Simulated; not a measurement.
# BaZrO3 (001), ZrO2 faces on Ag(100): work function and capacitance, part 2 of 5

How does BaZrO3 (001), ZrO2 faces on Ag(100) act as a gate dielectric or work-function layer?

Plane-wave DFT, LDA, built-in PAW.

So far, work function, upper face (eV): step 2 (the bare metal) 4.61.

**3. Film on the metal, relaxed, 16 atoms, units 1**

System of this step: 1 unit of BaZrO3 (001), ZrO2 faces on Ag(100). The cell holds 16 atoms: 8 Ag, 2 Zr, 5 O and 1 Ba. Its edges and angles: a = 4.190 Å, b = 4.190 Å, c = 30.423 Å, α = 90.0°, β = 90.0°, γ = 90.0°. Regions: metal, 8 atoms (8 Ag); film, 8 atoms (2 Zr, 5 O and 1 Ba). Vacuum lies along c.

The structure is relaxed first, because levels and dipoles at a surface follow the positions of the outer atoms.

File input.yaml:

```yaml
crystal:
  lattice:
    - [4.19, 0.0, 0.0]
    - [0.0, 4.19, 0.0]
    - [0.0, 0.0, 30.4230816964]
  atoms:
    - { symbol: Ag, position: [0.0, 0.5, 0.2958280193] }
    - { symbol: Ag, position: [0.5, 0.0, 0.2958280193] }
    - { symbol: Ag, position: [0.0, 0.0, 0.3617602147] }
    - { symbol: Ag, position: [0.5, 0.5, 0.3617602147] }
    - { symbol: Ag, position: [0.0, 0.5, 0.42769241] }
    - { symbol: Ag, position: [0.5, 0.0, 0.42769241] }
    - { symbol: Ag, position: [0.0, 0.0, 0.4936246054] }
    - { symbol: Ag, position: [0.5, 0.5, 0.4936246054] }
    - { symbol: Zr, position: [0.5, 0.0, 0.5664476028] }
    - { symbol: O, position: [0.0, 0.0, 0.5664476028] }
    - { symbol: O, position: [0.5, 0.5, 0.5664476028] }
    - { symbol: Ba, position: [0.0, 0.5, 0.6353097917] }
    - { symbol: O, position: [0.5, 0.0, 0.6353097917] }
    - { symbol: Zr, position: [0.5, 0.0, 0.7041719807] }
    - { symbol: O, position: [0.0, 0.0, 0.7041719807] }
    - { symbol: O, position: [0.5, 0.5, 0.7041719807] }
kpoints:
  mp_grid: { grid: [8, 8, 1] }
hamiltonian:
  xc: lda
scf:
  occupations: { method: fermi_dirac, width: 0.1 }
  convergence: { dr2_threshold: 1.0e-09 }
efield:
  axis: 3
  dipole_correction: true
  ramp_position: 0.97
  ramp_width: 0.06
relax:
  f_tol: 0.01
  max_steps: 90
  constraints: [{ sites: [0, 1, 2, 3] }]
output:
  write_potential: true
  write_density: true
  volumetric_format: npy
```

Launch:

```sh
$ dft run input.yaml --threads 4 --pin off --max-ram 12288MiB --backend cpu --events-out ev --progress --plain --runs-dir out
```

Numbers of over 12 decimals in the logs are rounded to 6 here.

What it wrote:

```text
[...]
Crystal: 16 atoms, lattice volume = 534.111 Å³
Basis set: ecut = 420 eV, 10329 PW (Γ)
Bands: 130, of which v1, the nominal top of the filled ones, is band 108 counted from 1 (107 counted from 0)
Symmetry: 8 space group operations
[...]
k-points: 15 of 64
[...]
SCF iter   1: F=—  HF=-76385.783890 eV  |F-HF|=—  |Δ(HF+E_count)|=         —  Δρ=1.11e-2  dr2=1.56e0  ethr=1.77e-3  p=0.115 e·Å  D=3.89e-2 V/Å  ΔV_dip=-1.18 eV  dr2_dipole=4.78e-1  V_vac-E_F(+/−)=3.28/4.47 eV  ⟨swp⟩=7.2  Hψ=8162  notcnv=0  defer=63
[...]
SCF iter  12: F=-76385.591394 eV  HF=-76385.591394 eV  |F-HF|=2.91e-9  |Δ(HF+E_count)|=   1.63e-8  Δρ=3.24e-7  dr2=4.78e-10  ethr=1.00e-12  p=0.194 e·Å  D=6.56e-2 V/Å  ΔV_dip=-2.00 eV  dr2_dipole=1.53e-12  V_vac-E_F(+/−)=2.72/4.72 eV  ⟨swp⟩=8.0  Hψ=12846  notcnv=0
SCF 1 converged in 12 iterations: F = -76385.591394 eV  dr2 = 4.78e-10
[...]
relax step   1: F+E_penalty+E_count = -76385.59139385 eV  Δ(F+E_penalty+E_count) = +0.000e0 eV  max|allowed force component| = 1.807e0 eV/Å  Δτ_max = 0.0000 Å  (12 SCF iters, accepted)
[...]
SCF iter  15: F=-76385.896316 eV  HF=-76385.896316 eV  |F-HF|=1.46e-11  |Δ(HF+E_count)|=   2.04e-9  Δρ=2.90e-7  dr2=4.70e-10  ethr=1.00e-12  p=0.206 e·Å  D=6.98e-2 V/Å  ΔV_dip=-2.12 eV  dr2_dipole=1.97e-11  V_vac-E_F(+/−)=2.59/4.72 eV  ⟨swp⟩=8.1  Hψ=12390  notcnv=0
SCF 2 converged in 15 iterations: F = -76385.896316 eV  dr2 = 4.70e-10
relax step   2: F+E_penalty+E_count = -76385.89631632 eV  Δ(F+E_penalty+E_count) = -3.049e-1 eV  max|allowed force component| = 1.169e0 eV/Å  Δτ_max = 0.1942 Å  (15 SCF iters, accepted)
SCF iter   1: F=—  HF=-76386.132516 eV  |F-HF|=—  |Δ(HF+E_count)|=         —  Δρ=6.27e-3  dr2=4.76e-1  ethr=2.58e-3  p=0.206 e·Å  D=6.98e-2 V/Å  ΔV_dip=-2.12 eV  dr2_dipole=9.88e-2  V_vac-E_F(+/−)=2.62/4.74 eV  ⟨swp⟩=5.5  Hψ=6059  notcnv=0  defer=45
[...]
SCF iter  12: F=-76386.023473 eV  HF=-76386.023473 eV  |F-HF|=3.93e-10  |Δ(HF+E_count)|=   3.29e-9  Δρ=3.39e-7  dr2=4.15e-10  ethr=1.00e-12  p=0.107 e·Å  D=3.61e-2 V/Å  ΔV_dip=-1.10 eV  dr2_dipole=1.55e-11  V_vac-E_F(+/−)=3.62/4.72 eV  ⟨swp⟩=6.3  Hψ=13418  notcnv=0
SCF 3 converged in 12 iterations: F = -76386.023473 eV  dr2 = 4.15e-10
relax step   3: F+E_penalty+E_count = -76386.02347282 eV  Δ(F+E_penalty+E_count) = -1.272e-1 eV  max|allowed force component| = 1.571e0 eV/Å  Δτ_max = 0.1946 Å  (12 SCF iters, accepted)
[...]
relax step   4: F+E_penalty+E_count = -76386.09322233 eV  Δ(F+E_penalty+E_count) = -6.975e-2 eV  max|allowed force component| = 3.642e-1 eV/Å  Δτ_max = 0.1651 Å  (17 SCF iters, accepted)
[...]
relax step   5: F+E_penalty+E_count = -76386.09728569 eV  Δ(F+E_penalty+E_count) = -4.063e-3 eV  max|allowed force component| = 5.280e-2 eV/Å  Δτ_max = 0.0407 Å  (10 SCF iters, accepted)
[...]
relax step   6: F+E_penalty+E_count = -76386.09721800 eV  Δ(F+E_penalty+E_count) = +6.769e-5 eV  max|allowed force component| = 9.846e-2 eV/Å  Δτ_max = 0.0061 Å  (9 SCF iters, rejected (line search))
SCF iter   1: F=—  HF=-76386.097603 eV  |F-HF|=—  |Δ(HF+E_count)|=         —  Δρ=2.06e-4  dr2=9.46e-4  ethr=4.92e-6  p=0.140 e·Å  D=4.76e-2 V/Å  ΔV_dip=-1.45 eV  dr2_dipole=1.91e-4  V_vac-E_F(+/−)=3.30/4.74 eV  ⟨swp⟩=2.1  Hψ=3299  notcnv=0  defer=131
[...]
SCF iter   8: F=-76386.097495 eV  HF=-76386.097495 eV  |F-HF|=1.95e-8  |Δ(HF+E_count)|=   5.81e-8  Δρ=5.60e-7  dr2=8.79e-10  ethr=1.00e-12  p=0.138 e·Å  D=4.69e-2 V/Å  ΔV_dip=-1.43 eV  dr2_dipole=1.03e-11  V_vac-E_F(+/−)=3.32/4.74 eV  ⟨swp⟩=6.9  Hψ=13889  notcnv=0
SCF 7 converged in 8 iterations: F = -76386.097495 eV  dr2 = 8.79e-10
relax step   7: F+E_penalty+E_count = -76386.09749473 eV  Δ(F+E_penalty+E_count) = -2.090e-4 eV  max|allowed force component| = 6.934e-3 eV/Å  Δτ_max = 0.0030 Å  (8 SCF iters, accepted)
NSCF: frozen V_eff on 15 k-points
[...]
SCF converged after 8 iterations
Free energy (F): -76386.097495 eV
[...]
Internal energy: -76386.016470 eV  (E = F + TS)
E sigma→0 (E₀):  -76386.056982 eV
Entropy (-TS):   -0.081025 eV (-5.064 meV/atom)
Fermi energy:    4.532755 eV
Dipole field:    D = 0.046873 V/Å  (p = 0.138353 e·Å, saw-weighted, corrected)
Work function:   Φ+ = 3.3155 eV   Φ− = 4.7415 eV
[...]
--- Forces (eV/Å), atoms counted from 1 ---
  atom   1  Ag     0.00000000     0.00000000     0.57120450
  atom   2  Ag     0.00000000    -0.00000000     0.62314808
  atom   3  Ag    -0.00000000     0.00000000    -0.59297644
  atom   4  Ag    -0.00000000     0.00000000    -0.59297644
  atom   5  Ag    -0.00000000     0.00000000    -0.00013948
  atom   6  Ag    -0.00000000    -0.00000000    -0.00353622
  atom   7  Ag     0.00000000     0.00000000     0.00216753
  atom   8  Ag    -0.00000000     0.00000000     0.00216753
  atom   9  Zr     0.00000000     0.00000000     0.00312640
  atom  10  O     -0.00000000     0.00000000    -0.00472512
  atom  11  O      0.00000000     0.00000000    -0.00472512
  atom  12  Ba    -0.00000000    -0.00000000    -0.00693406
  atom  13  O     -0.00000000     0.00000000    -0.00138101
  atom  14  Zr    -0.00000000     0.00000000    -0.00074036
  atom  15  O      0.00000000    -0.00000000     0.00298506
  atom  16  O     -0.00000000     0.00000000     0.00298506
  max |Σ_I F_I| component: 3.50e-4 eV/Å
--- Band table (eV; the first three rows and the last of 15) ---
  k-point 0: bands = [... 104 lower, 2.4255, 2.4255, 2.9479, 5.1880, 5.2981, 5.2981, 5.6458, 5.9657, ... 18 higher]
  k-point 1: bands = [... 104 lower, 2.1305, 2.3091, 3.1435, 5.0996, 5.3875, 5.4132, 5.9861, 6.1444, ... 18 higher]
  k-point 2: bands = [... 104 lower, 2.0127, 2.1299, 3.6004, 3.8596, 5.5471, 5.6013, 5.9146, 6.7123, ... 18 higher]
  k-point 14: bands = [... 104 lower, 3.5585, 3.7246, 3.7246, 3.8626, 3.9920, 4.6059, 4.6942, 4.6942, ... 18 higher]
--- Relaxed structure (7 steps of the walk, 6 accepted, 0 SCFs on fresh bases) ---
  F+E_penalty+E_count = -76386.09749473 eV   max|allowed force component| = 6.934e-3 eV/Å
  atoms:
    - { symbol: Ag, position: [0.0, 0.500000, 0.2958280193] }
    - { symbol: Ag, position: [0.500000, 0.0, 0.2958280193] }
    - { symbol: Ag, position: [0.0, 0.0, 0.3617602147] }
    - { symbol: Ag, position: [0.500000, 0.500000, 0.3617602147] }
    - { symbol: Ag, position: [-6.898185476935728e-18, 0.500000, 0.422803] }
    - { symbol: Ag, position: [0.500000, 0, 0.423919] }
    - { symbol: Ag, position: [-1.3917882262488725e-17, 0, 0.483759] }
    - { symbol: Ag, position: [0.500000, 0.500000, 0.483759] }
    - { symbol: Zr, position: [0.500000, 0, 0.558454] }
    - { symbol: O, position: [-6.828073933927207e-18, 0, 0.561607] }
    - { symbol: O, position: [0.500000, 0.500000, 0.561607] }
    - { symbol: Ba, position: [-1.2333675219806917e-17, 0.500000, 0.626567] }
    - { symbol: O, position: [0.500000, 0, 0.624766] }
    - { symbol: Zr, position: [0.500000, 0, 0.689068] }
    - { symbol: O, position: [-2.1120786914899363e-17, 0, 0.689200] }
    - { symbol: O, position: [0.500000, 0.500000, 0.689200] }
```

It took 5.2 min on 4 threads of Arm Neoverse V1, shared host; peak memory 2.1 GiB; 21 min of CPU time.

Relaxation path:

| step | energy less that of the first step (eV) | largest force component (eV/Å) |
| --- | --- | --- |
| 1 | 0.0000 | 1.8075 |
| 2 | -0.3049 | 1.1688 |
| 3 | -0.4321 | 1.5715 |
| 4 | -0.5018 | 0.3642 |
| 5 | -0.5059 | 0.0528 |
| 6 | -0.5058 | 0.0985 |
| 7 | -0.5061 | 0.0069 |

Relaxation step 6 was tried and not accepted.

Forces are held to the 8 operations that the run works with; a distortion that breaks them can't arise in this run.

The atoms that moved most (Å):

| atom | dx | dy | dz | length |
| --- | --- | --- | --- | --- |
| Zr14 | 0.000 | 0.000 | -0.459 | 0.459 |
| O15 | 0.000 | 0.000 | -0.455 | 0.455 |
| O16 | 0.000 | 0.000 | -0.455 | 0.455 |
| O13 | 0.000 | 0.000 | -0.321 | 0.321 |
| Ag7 | 0.000 | 0.000 | -0.300 | 0.300 |
| Ag8 | 0.000 | 0.000 | -0.300 | 0.300 |
| Ba12 | 0.000 | 0.000 | -0.266 | 0.266 |
| Zr9 | 0.000 | 0.000 | -0.243 | 0.243 |

The relaxed structure:

```cif
data_structure
_symmetry_space_group_name_H-M 'P 1'
_symmetry_Int_Tables_number 1
_cell_length_a 4.1900
_cell_length_b 4.1900
_cell_length_c 30.4231
_cell_angle_alpha 90.000
_cell_angle_beta 90.000
_cell_angle_gamma 90.000
_cell_volume 534.11
loop_
_atom_site_label
_atom_site_type_symbol
_atom_site_fract_x
_atom_site_fract_y
_atom_site_fract_z
_atom_site_occupancy
Ag1 Ag 0.00000 0.50000 0.29583 1
Ag2 Ag 0.50000 0.00000 0.29583 1
Ag3 Ag 0.00000 0.00000 0.36176 1
Ag4 Ag 0.50000 0.50000 0.36176 1
Ag5 Ag 0.00000 0.50000 0.42280 1
Ag6 Ag 0.50000 0.00000 0.42392 1
Ag7 Ag 0.00000 0.00000 0.48376 1
Ag8 Ag 0.50000 0.50000 0.48376 1
Zr9 Zr 0.50000 0.00000 0.55845 1
O10 O 0.00000 0.00000 0.56161 1
O11 O 0.50000 0.50000 0.56161 1
Ba12 Ba 0.00000 0.50000 0.62657 1
O13 O 0.50000 0.00000 0.62477 1
Zr14 Zr 0.50000 0.00000 0.68907 1
O15 O 0.00000 0.00000 0.68920 1
O16 O 0.50000 0.50000 0.68920 1
```

Numbers from this step:

* energy at zero smearing: -76386.0570 eV
* work function, upper face: 3.316 eV
* work function, lower face: 4.742 eV
* dipole along the normal: 0.1384 e·Å
* step between the vacuum levels: -1.426 eV

Running mean over 2.006 and then 4.19 Å of the planar mean; the ramp of the sawtooth is left out. Table of electron's electrostatic potential energy less the Fermi level by z:

z (Å), electron's electrostatic potential energy less the Fermi level (eV) and a bar from the least value:
```
        4       4.74 ##############################
        5       4.68 ##############################
        6       3.99 ############################
        7       1.99 #######################
        8      -0.39 #################
        9      -2.79 ###########
       10      -4.93 #####
       11      -5.70 ###
       12      -6.01 ##
       13      -6.13 ##
       14      -5.75 ###
       15      -5.78 ###
       16      -5.99 ##
       17      -6.00 ##
       18      -6.52 #
       19      -6.91 
       20      -6.20 ##
       21      -4.22 #######
       22      -1.89 #############
       23       0.70 ####################
       24       2.75 #########################
       25       3.28 ##########################
       26       3.31 ##########################
       27       3.32 ##########################
```

The relaxation took 7 steps and lowered the energy by 0.51 eV; the largest force on the free atoms ends at 0.0069 eV/Å.

The work function is now 3.32 eV, -1.29 eV from the bare metal.

**4. Atoms held, 16 atoms, units 1, field 0.1 V/Å**

A sawtooth potential applies the field, turning back in the middle of the vacuum. With the dipole correction the typed value is the field outside the slab. The induced dipole is small, so the SCF threshold is tight.

File input.yaml:

```yaml
crystal:
  lattice:
    - [4.19, 0.0, 0.0]
    - [0.0, 4.19, 0.0]
    - [0.0, 0.0, 30.4230816964]
  atoms:
    - { symbol: Ag, position: [0.0, 0.5, 0.2958280193] }
    - { symbol: Ag, position: [0.5, 0.0, 0.2958280193] }
    - { symbol: Ag, position: [0.0, 0.0, 0.3617602147] }
    - { symbol: Ag, position: [0.5, 0.5, 0.3617602147] }
    - { symbol: Ag, position: [0.0, 0.5, 0.4228025389] }
    - { symbol: Ag, position: [0.5, 0.0, 0.4239189898] }
    - { symbol: Ag, position: [0.0, 0.0, 0.4837587283] }
    - { symbol: Ag, position: [0.5, 0.5, 0.4837587283] }
    - { symbol: Zr, position: [0.5, 0.0, 0.5584541911] }
    - { symbol: O, position: [0.0, 0.0, 0.5616074312] }
    - { symbol: O, position: [0.5, 0.5, 0.5616074312] }
    - { symbol: Ba, position: [0.0, 0.5, 0.626566901] }
    - { symbol: O, position: [0.5, 0.0, 0.6247664443] }
    - { symbol: Zr, position: [0.5, 0.0, 0.6890683286] }
    - { symbol: O, position: [0.0, 0.0, 0.6892002283] }
    - { symbol: O, position: [0.5, 0.5, 0.6892002283] }
kpoints:
  mp_grid: { grid: [8, 8, 1] }
hamiltonian:
  xc: lda
scf:
  occupations: { method: fermi_dirac, width: 0.1 }
  convergence: { dr2_threshold: 1.0e-10 }
efield:
  axis: 3
  dipole_correction: true
  ramp_position: 0.9668
  ramp_width: 0.0611
  amplitude: 0.1
output:
  write_potential: true
  write_density: true
  volumetric_format: npy
```

What it wrote:

```text
[...]
Crystal: 16 atoms, lattice volume = 534.111 Å³
Basis set: ecut = 420 eV, 10329 PW (Γ)
Bands: 130, of which v1, the nominal top of the filled ones, is band 108 counted from 1 (107 counted from 0)
Symmetry: 8 space group operations
[...]
k-points: 15 of 64
[...]
SCF iter   1: F=—  HF=-76402.065491 eV  |F-HF|=—  |Δ(HF+E_count)|=         —  Δρ=9.07e-2  dr2=1.23e2  ethr=3.10e-3  p=0.144 e·Å  D=4.87e-2 V/Å  ΔV_dip=-1.48 eV  dr2_dipole=3.18e1  V_vac-E_F(+/−)=6.46/5.16 eV  ⟨swp⟩=10.3  Hψ=9444  notcnv=0  defer=22
[...]
SCF iter  18: F=-76386.117944 eV  HF=-76386.117944 eV  |F-HF|=5.82e-11  |Δ(HF+E_count)|=  1.46e-10  Δρ=4.02e-8  dr2=6.30e-12  ethr=1.00e-12  p=0.271 e·Å  D=9.17e-2 V/Å  ΔV_dip=-2.79 eV  dr2_dipole=1.28e-13  V_vac-E_F(+/−)=4.07/4.08 eV  ⟨swp⟩=17.4  Hψ=9059  notcnv=0
SCF 1 converged in 18 iterations: F = -76386.117944 eV  dr2 = 6.30e-12
[...]
SCF converged after 18 iterations
Free energy (F): -76386.117944 eV
[...]
Internal energy: -76386.037051 eV  (E = F + TS)
E sigma→0 (E₀):  -76386.077498 eV
Entropy (-TS):   -0.080893 eV (-5.056 meV/atom)
Fermi energy:    4.471917 eV
Dipole field:    D = 0.091685 V/Å  (p = 0.270625 e·Å, saw-weighted, corrected)
Work function:   not extracted (applied field tilts the vacuum); planar V_es + V_field profile in the machine report
[...]
--- Band table (eV; the first three rows and the last of 15) ---
  k-point 0: bands = [... 104 lower, 2.4604, 2.4604, 2.8887, 5.1184, 5.2712, 5.2712, 5.6312, 5.9832, ... 18 higher]
  k-point 1: bands = [... 104 lower, 2.1510, 2.3439, 3.0837, 5.0508, 5.3199, 5.3916, 5.9688, 6.1270, ... 18 higher]
  k-point 2: bands = [... 104 lower, 1.9997, 2.1641, 3.5399, 3.8004, 5.4893, 5.5879, 5.8515, 6.7448, ... 18 higher]
  k-point 14: bands = [... 104 lower, 3.5032, 3.6648, 3.6648, 3.8009, 3.9305, 4.5489, 4.6283, 4.6283, ... 18 higher]
```

Wall time 83 s (4 threads); peak memory 2.2 GiB.

Numbers from this step:

| Property | Result |
| --- | --- |
| energy at zero smearing | -76386.0775 eV |
| dipole along the normal | 0.2706 e·Å |

The dipole is 0.271 e·Å.

**5. Atoms held, 16 atoms, units 1, field -0.1 V/Å**

input.yaml: that of step 4 with these lines changed.

```diff
@@ -34,3 +34,3 @@
   ramp_width: 0.0611
-  amplitude: 0.1
+  amplitude: -0.1
 output:
```

What it wrote:

```text
[...]
Crystal: 16 atoms, lattice volume = 534.111 Å³
Basis set: ecut = 420 eV, 10329 PW (Γ)
Bands: 130, of which v1, the nominal top of the filled ones, is band 108 counted from 1 (107 counted from 0)
Symmetry: 8 space group operations
[...]
k-points: 15 of 64
[...]
SCF iter   1: F=—  HF=-76402.019674 eV  |F-HF|=—  |Δ(HF+E_count)|=         —  Δρ=9.06e-2  dr2=1.23e2  ethr=3.10e-3  p=-0.144 e·Å  D=-4.87e-2 V/Å  ΔV_dip=1.48 eV  dr2_dipole=3.16e1  V_vac-E_F(+/−)=5.16/6.47 eV  ⟨swp⟩=10.1  Hψ=9354  notcnv=0  defer=21
[...]
SCF iter  18: F=-76386.090272 eV  HF=-76386.090272 eV  |F-HF|=4.80e-10  |Δ(HF+E_count)|=  1.16e-10  Δρ=9.26e-8  dr2=5.10e-11  ethr=1.00e-12  p=0.006 e·Å  D=2.06e-3 V/Å  ΔV_dip=-0.06 eV  dr2_dipole=3.40e-13  V_vac-E_F(+/−)=2.49/5.34 eV  ⟨swp⟩=18.1  Hψ=9353  notcnv=0
SCF 1 converged in 18 iterations: F = -76386.090272 eV  dr2 = 5.10e-11
[...]
SCF converged after 18 iterations
Free energy (F): -76386.090272 eV
[...]
Internal energy: -76386.009097 eV  (E = F + TS)
E sigma→0 (E₀):  -76386.049684 eV
Entropy (-TS):   -0.081175 eV (-5.073 meV/atom)
Fermi energy:    4.584708 eV
Dipole field:    D = 0.002063 V/Å  (p = 0.006090 e·Å, saw-weighted, corrected)
Work function:   not extracted (applied field tilts the vacuum); planar V_es + V_field profile in the machine report
[...]
--- Band table (eV; the first three rows and the last of 15) ---
  k-point 0: bands = [... 104 lower, 2.3829, 2.3829, 2.9983, 5.2462, 5.3148, 5.3148, 5.6474, 5.9443, ... 18 higher]
  k-point 1: bands = [... 104 lower, 2.1427, 2.2669, 3.1944, 5.1388, 5.4246, 5.4436, 5.9907, 6.1475, ... 18 higher]
  k-point 2: bands = [... 104 lower, 2.0439, 2.0887, 3.6520, 3.9100, 5.5959, 5.6046, 5.9641, 6.6215, ... 18 higher]
  k-point 14: bands = [... 104 lower, 3.6049, 3.7756, 3.7756, 3.9155, 4.0446, 4.6541, 4.7514, 4.7514, ... 18 higher]
```

The job ended after 84 s (4 threads; peak memory 2.2 GiB).

Numbers from this step:

```
energy at zero smearing : -76386.0497 eV
dipole along the normal : 0.006090 e·Å
```

The dipole is 0.00609 e·Å.

**6. Response with the atoms held**

This step: plane-wave DFT, LDA, built-in PAW; a film on a metal in a field, atoms held.

The two fields give this film's response with the atoms held: the electronic part.

This step gave:

```yaml
equivalent_conductor_thickness_p_eps_0ae: 13.63 Å
distance_between_the_outer_atoms: 11.97 Å
vacuum_equivalent_thickness: -0.1537 Å
film_thickness: 6.250 Å
```

Local field over the applied field, running mean. From the potentials at -0.1 and 0.1 V/Å; running mean over 2.006 and then 4.19 Å. Table of local field over applied field by z:

| z (Å) | local field over applied field |
| --- | --- |
| 4.5 | 0.979 |
| 5.0 | 0.953 |
| 5.5 | 0.904 |
| 6.0 | 0.828 |
| 6.5 | 0.730 |
| 7.0 | 0.616 |
| 7.5 | 0.498 |
| 8.0 | 0.382 |
| 8.5 | 0.272 |
| 9.0 | 0.174 |
| 9.5 | 0.0955 |
| 10.0 | 0.0423 |
| 10.5 | 0.0150 |
| 11.0 | 0.00670 |
| 11.5 | 0.00736 |
| 12.0 | 0.00846 |
| 12.5 | 0.00944 |
| 13.0 | 0.0141 |
| 13.5 | 0.0249 |
| 14.0 | 0.0400 |
| 14.5 | 0.0569 |
| 15.0 | 0.0738 |
| 15.5 | 0.0914 |
| 16.0 | 0.111 |
| 16.5 | 0.131 |
| 17.0 | 0.149 |
| 17.5 | 0.160 |
| 18.0 | 0.165 |
| 18.5 | 0.166 |
| 19.0 | 0.169 |
| 19.5 | 0.182 |
| 20.0 | 0.212 |
| 20.5 | 0.265 |
| 21.0 | 0.338 |
| 21.5 | 0.425 |
| 22.0 | 0.520 |
| 22.5 | 0.619 |
| 23.0 | 0.717 |
| 23.5 | 0.810 |
| 24.0 | 0.887 |
| 24.5 | 0.942 |
| 25.0 | 0.974 |
| 25.5 | 0.990 |

The induced electron density oscillates, so the rows of the table below give means over windows of 1 Å about each position, cut where the curve ends. Its maxima inside the range that stand out by 2 % of the span (Å: e/Å³ per V/Å): 7.9: 0.00382, 11.0: 2.1e-4, 14.4: 3.2e-4, 14.9: -4.4e-4, 16.3: 0.00140, 17.2: 6.5e-4, 18.5: 9.9e-4, 20.4: 0.00143, 21.3: -6.4e-5. Its minima: 9.7: -5.1e-4, 12.0: -1.9e-4, 14.8: -6.8e-4, 15.5: -0.00183, 16.8: -3.5e-4, 17.6: -0.00172, 19.7: -7.6e-4, 20.8: -8.6e-4, 22.0: -0.00360.

Electrons, planar mean, per unit field. Table of induced electron density by z; means over each step:

| z (Å) | induced electron density (e/Å³ per V/Å) |
| --- | --- |
| 5 | 6.0e-5 |
| 6 | 4.1e-4 |
| 7 | 0.00187 |
| 8 | 0.00311 |
| 9 | 2.0e-4 |
| 10 | -2.6e-4 |
| 11 | 1.3e-4 |
| 12 | -1.1e-4 |
| 13 | 4.4e-5 |
| 14 | 1.5e-4 |
| 15 | -8.5e-4 |
| 16 | 1.2e-5 |
| 17 | 9.1e-6 |
| 18 | -2.6e-4 |
| 19 | 1.1e-4 |
| 20 | 1.5e-4 |
| 21 | -3.2e-4 |
| 22 | -0.00305 |
| 23 | -0.00120 |
| 24 | -2.0e-4 |
| 25 | -2.3e-5 |

By hand: between -0.1 and 0.1 V/Å the dipole changes by 0.2645 e·Å, a slope of 1.323 e·Å²/V. A perfect conductor of thickness t has p = ε₀AEt, so t = 180.95 × 1.323 / 17.556 = 13.63 Å (e/ε₀ = 180.95 V·Å, A in Å²).

From the metal's top layer to the film's top atom it is 6.3 Å, gap included. Seen from far outside, the potential is that of a bare conductor whose surface lies 0.15 Å over the top atom: the vacuum-equivalent thickness, -0.15 Å.

[end of part 2 of 5]

[Logs are printed without paths, hosts, clocks, repeated set-up lines and the standing remarks that a program may print on its own settings, such as how far it seeks lower states.]

[Hosts, paths, dates, database ids (printed as entryN), source tags and the programs' standing remarks are cut or masked in the printed files.]

[Maps of the electrostatic potential energy from the program leave out the sawtooth potential of an applied field or a dipole correction, so their vacuum need not be flat; planar profiles and work functions include it.]
